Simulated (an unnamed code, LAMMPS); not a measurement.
# Which site? a vacancy of Ga in amorphous 41Ga2O3-59SiO2 (mol %) (111 atoms), part 3 of 4

At which site of amorphous 41Ga2O3-59SiO2 (mol %) (111 atoms) does a vacancy of Ga cost least, and what about the site decides it?

unnamed code; Kohn-Sham DFT, PBE, PAW (set soft_2), plane waves.

The cell: 24 Ga, 17 Si and 70 O. The quench rate of 50 K/ps is many orders above laboratory rates. The network of bonds at the start is that of the classical potential that made the cell. Sampling is at Γ alone, for a cell whose shortest periodic width is 11 Å.

So far. Step 3 (Relaxation): The relaxation converged after 37 steps, 7.57 eV below its start, with a largest force component of 0.031 eV/Å. Step 5 (Vacancy of Ga, site Ga13): The relaxation converged after 20 steps, 1.16 eV below its start, with a largest force component of 0.036 eV/Å.

### 6. Vacancy of Ga, site Ga14

The site has 6 bonded neighbours (O6) at 2.04 Å on average. 

input.yaml

```yaml
crystal:
  lattice:
    - [10.8696, 0.0, 0.0]
    - [0.0, 10.8696, 0.0]
    - [0.0, 0.0, 10.8696]
  atoms:
    [... atom lines 1 to 10 left out ...]
    - { symbol: Ga, position: [0.69718, 0.94294, 0.30825] }
    - { symbol: Ga, position: [0.22737, 0.90963, 0.92227] }
    - { symbol: Ga, position: [0.93392, 0.80672, 0.82983] }
    - { symbol: Ga, position: [0.57544, 0.43556, 0.3266] }
    - { symbol: Ga, position: [0.63788, 0.76633, 0.77073] }
    - { symbol: Ga, position: [0.4417, 0.53542, 0.70101] }
    - { symbol: Ga, position: [0.24327, 0.64193, 0.92865] }
    [... atom lines 18 to 110 left out ...]
magnetization:
  spin_polarized: true
kpoints:
  mp_grid: { grid: [1, 1, 1] }
hamiltonian:
  xc: pbe
scf:
  occupations: { method: fermi_dirac, width: 0.025 }
  lower_state_search: "off"
output:
  forces: true
  eigenvalues: true
relax:
  f_tol: 0.05
  max_steps: 90
```

Started as:

```sh
dft run input.yaml --threads 4 --pin off --max-ram 8192MiB --backend cpu --events-out ev --progress --plain --runs-dir out
```

Numbers of over 12 decimals in the logs are rounded to 6 here.

What it wrote:

```text
[...]
Crystal: 110 atoms, lattice volume = 1284.224 Å³
Basis set: ecut = 420 eV, 25173 PW (Γ), exchange–correlation on 150×150×150 points (8 copies of the dense FFT grid, shifted against one another)
Bands: 506, of which v1, the nominal top of the filled ones, is band 394 counted from 1 (393 counted from 0)
Symmetry: 1 space group operations
[...]
k-points: 1
[...]
Starting moments: Σ|m| = 3.6 μB on 6 of 110 sites
[...]
SCF iter   1: F=—  HF=-137633.840352 eV  |F-HF|=—  |Δ(HF+E_count)|=         —  Δρ=6.09e-2 (↑5.81e-2 ↓6.09e-2)  dr2=1.49e2  dr2_m=1.21e0  M=1.526 μB ∫|m|=2.130 μB  β_m=0.30  ethr=3.10e-3  ⟨swp⟩=6.0  Hψ=3912  notcnv=0  defer=145
[...]
SCF iter   3: F=—  HF=-137594.812910 eV  |F-HF|=—  |Δ(HF+E_count)|=    1.40e1  Δρ=2.18e-2 (↑1.95e-2 ↓2.18e-2)  dr2=3.59e1  dr2_m=4.48e-1  M=1.517 μB ∫|m|=1.947 μB  β_m=0.30  ethr=3.10e-3  ⟨swp⟩=3.0  Hψ=1608  notcnv=0  defer=208
[...]
SCF iter  15: F=—  HF=-137588.826330 eV  |F-HF|=—  |Δ(HF+E_count)|=   2.17e-2  Δρ=9.15e-3 (↑1.96e-3 ↓9.15e-3)  dr2=1.62e0  dr2_m=2.56e-1  M=2.961 μB ∫|m|=3.213 μB  β_m=0.30  ethr=2.46e-4  ⟨swp⟩=2.0  Hψ=1138  notcnv=0  defer=208
[...]
spin-set hold released at iteration 15 (site moments' squared step at or under half its running peak, from the soft ceiling on): the magnetisation degrees of freedom join the quasi-Newton model from the next iteration; the mixer history was flushed
SCF iter  16: F=—  HF=-137588.791609 eV  |F-HF|=—  |Δ(HF+E_count)|=   3.47e-2  Δρ=5.61e-3 (↑2.04e-3 ↓5.61e-3)  dr2=7.39e-1  dr2_m=8.76e-2  M=2.957 μB ∫|m|=3.193 μB  β_m=0.26  ethr=2.05e-4  ⟨swp⟩=2.5  Hψ=1342  notcnv=0  defer=208
[...]
SCF iter  19: F=—  HF=-137588.781086 eV  |F-HF|=—  |Δ(HF+E_count)|=   2.10e-3  Δρ=3.40e-3 (↑6.22e-4 ↓3.40e-3)  dr2=3.61e-1  dr2_m=2.89e-2  M=2.992 μB ∫|m|=3.260 μB  β_m=0.26  ethr=4.73e-5  ⟨swp⟩=3.0  Hψ=1495  notcnv=0  defer=208
[...]
SCF iter  32: F=-137588.766997 eV  HF=-137588.767015 eV  |F-HF|=1.84e-5  |Δ(HF+E_count)|=   6.30e-6  Δρ=3.83e-5 (↑7.09e-6 ↓3.83e-5)  dr2=2.23e-5  dr2_m=4.08e-6  M=2.983 μB ∫|m|=3.251 μB  β_m=0.26  ethr=7.94e-9  ⟨swp⟩=12.0  Hψ=4748  notcnv=0
SCF iter  33: F=-137588.767006 eV  HF=-137588.767013 eV  |F-HF|=6.96e-6  |Δ(HF+E_count)|=   2.17e-6  Δρ=2.48e-5 (↑4.38e-6 ↓2.48e-5)  dr2=8.90e-6  dr2_m=2.00e-6  M=2.983 μB ∫|m|=3.251 μB  ethr=2.84e-9  ⟨swp⟩=3.0  Hψ=2544  notcnv=0
SCF 1 converged in 33 iterations: F = -137588.767006 eV  dr2 = 8.90e-6
[...]
relax step   1: F+E_penalty+E_count = -137588.76700617 eV  Δ(F+E_penalty+E_count) = +0.000e0 eV  max|allowed force component| = 2.702e0 eV/Å  Δτ_max = 0.0000 Å  (33 SCF iters, dr2 threshold 6.25e-5 eV, accepted)
[... from here on, the SCF cycles and remarks between the steps are left out ...]
relax step   2: F+E_penalty+E_count = -137589.49240677 eV  Δ(F+E_penalty+E_count) = -7.254e-1 eV  max|allowed force component| = 2.335e0 eV/Å  Δτ_max = 0.1929 Å  (12 SCF iters, dr2 threshold 1.00e-4 eV, accepted)
relax step   3: F+E_penalty+E_count = -137590.14949302 eV  Δ(F+E_penalty+E_count) = -6.571e-1 eV  max|allowed force component| = 6.713e-1 eV/Å  Δτ_max = 0.2000 Å  (17 SCF iters, dr2 threshold 1.00e-4 eV, accepted)
relax step   4: F+E_penalty+E_count = -137590.29740411 eV  Δ(F+E_penalty+E_count) = -1.479e-1 eV  max|allowed force component| = 4.453e-1 eV/Å  Δτ_max = 0.1017 Å  (14 SCF iters, dr2 threshold 3.73e-5 eV, accepted)
relax step   5: F+E_penalty+E_count = -137590.46495782 eV  Δ(F+E_penalty+E_count) = -1.676e-1 eV  max|allowed force component| = 3.602e-1 eV/Å  Δτ_max = 0.1978 Å  (17 SCF iters, dr2 threshold 1.64e-5 eV, accepted)
relax step   6: F+E_penalty+E_count = -137590.54474108 eV  Δ(F+E_penalty+E_count) = -7.978e-2 eV  max|allowed force component| = 2.664e-1 eV/Å  Δτ_max = 0.0903 Å  (14 SCF iters, dr2 threshold 5.71e-5 eV, accepted)
relax step   7: F+E_penalty+E_count = -137590.61886371 eV  Δ(F+E_penalty+E_count) = -7.412e-2 eV  max|allowed force component| = 2.275e-1 eV/Å  Δτ_max = 0.2000 Å  (14 SCF iters, dr2 threshold 3.88e-5 eV, accepted)
relax step   8: F+E_penalty+E_count = -137590.65644539 eV  Δ(F+E_penalty+E_count) = -3.758e-2 eV  max|allowed force component| = 1.184e-1 eV/Å  Δτ_max = 0.0573 Å  (12 SCF iters, dr2 threshold 2.83e-5 eV, accepted)
relax step   9: F+E_penalty+E_count = -137590.53297150 eV  Δ(F+E_penalty+E_count) = +1.235e-1 eV  max|allowed force component| = 4.472e-1 eV/Å  Δτ_max = 0.2000 Å  (16 SCF iters, dr2 threshold 3.80e-6 eV, rejected (line search))
relax step  10: F+E_penalty+E_count = -137590.67812868 eV  Δ(F+E_penalty+E_count) = -2.168e-2 eV  max|allowed force component| = 1.410e-1 eV/Å  Δτ_max = 0.0578 Å  (18 SCF iters, accepted)
relax step  11: F+E_penalty+E_count = -137590.68078855 eV  Δ(F+E_penalty+E_count) = -2.660e-3 eV  max|allowed force component| = 2.203e-1 eV/Å  Δτ_max = 0.1000 Å  (15 SCF iters, dr2 threshold 5.39e-6 eV, accepted)
relax step  12: F+E_penalty+E_count = -137590.69355553 eV  Δ(F+E_penalty+E_count) = -1.277e-2 eV  max|allowed force component| = 1.293e-1 eV/Å  Δτ_max = 0.0304 Å  (10 SCF iters, dr2 threshold 4.86e-5 eV, accepted)
relax step  13: F+E_penalty+E_count = -137590.64440871 eV  Δ(F+E_penalty+E_count) = +4.915e-2 eV  max|allowed force component| = 1.960e-1 eV/Å  Δτ_max = 0.1569 Å  (13 SCF iters, dr2 threshold 5.75e-6 eV, rejected (line search))
relax step  14: F+E_penalty+E_count = -137590.69737529 eV  Δ(F+E_penalty+E_count) = -3.820e-3 eV  max|allowed force component| = 9.983e-2 eV/Å  Δτ_max = 0.0204 Å  (17 SCF iters, accepted)
relax step  15: F+E_penalty+E_count = -137590.69876718 eV  Δ(F+E_penalty+E_count) = -1.392e-3 eV  max|allowed force component| = 8.237e-2 eV/Å  Δτ_max = 0.0381 Å  (11 SCF iters, dr2 threshold 3.43e-6 eV, accepted)
relax step  16: F+E_penalty+E_count = -137590.70126534 eV  Δ(F+E_penalty+E_count) = -2.498e-3 eV  max|allowed force component| = 2.048e-2 eV/Å  Δτ_max = 0.0125 Å  (9 SCF iters, dr2 threshold 4.05e-6 eV, accepted)
relax step  17: F+E_penalty+E_count = -137590.70126580 eV  Δ(F+E_penalty+E_count) = -4.592e-7 eV  max|allowed force component| = 2.051e-2 eV/Å  Δτ_max = 0.0000 Å  (6 SCF iters, accepted)
SCF converged after 6 iterations
Magnetization: 2.9881 μB (394.9941 up, 392.0059 down)
Absolute magnetization: 3.2927 μB (∫|ρ↑−ρ↓|, with the PAW one-centre terms)
[...]
Per-site moments (μB) at R_I (Å): [(-0.000116151, 0.767591), (0.000244119, 0.746072), (7.517556593211923e-5, 0.736040), (-1.530868580047815e-5, 0.784704), (0.000134122, 0.732311), [...]
Free energy (F): -137590.701266 eV
[...]
Internal energy: -137590.669629 eV  (E = F + TS)
E sigma→0 (E₀):  -137590.685448 eV
Entropy (-TS):   -0.031636 eV (-0.288 meV/atom)
Fermi energy:    5.400324 eV
[...]
Σ components = -137590.701266   (vs F -137590.701266, Δ=0.00e0)
--- Forces (eV/Å), atoms counted from 1 ---
  atom   1  Ga    -0.00035179    -0.00421936     0.00080759
  atom   2  Ga     0.00692067     0.00983347    -0.00219450
  atom   3  Ga     0.00021772    -0.00055172     0.00674737
  atom   4  Ga    -0.01526271    -0.00611499    -0.00073434
[...]
atom 110  O     -0.00027719    -0.00160827     0.00191651
  max |Σ_I F_I| component: 9.95e-5 eV/Å
--- Band table (eV) ---
[...]
--- Relaxed structure (17 steps of the walk, 15 accepted, 0 SCFs on fresh bases) ---
  F+E_penalty+E_count = -137590.70126580 eV   max|allowed force component| = 2.051e-2 eV/Å
  atoms:
    - { symbol: Ga, position: [0.777016, 0.747069, 0.139551] }
    - { symbol: Ga, position: [0.674707, 0.552510, 0.960036] }
    - { symbol: Ga, position: [0.393638, 0.848868, 0.675771] }
    - { symbol: Ga, position: [0.982520, 0.867209, 0.369421] }
[...]
- { symbol: O, position: [0.743986, 0.315138, 0.715973] }
```

Wall time 15 min (4 threads of Arm Neoverse V2, shared host); peak memory 3.6 GiB.

The relaxation converged after 17 steps, 1.93 eV below its start, with a largest force component of 0.021 eV/Å.

[end of part 3 of 4]

[Logs are printed without paths, hosts, clocks, repeated set-up lines and the standing remarks that a program may print on its own settings, such as how far it seeks lower states.]

[Hosts, paths, dates, database ids (printed as entryN), source tags and the programs' standing remarks are cut or masked in the printed files.]
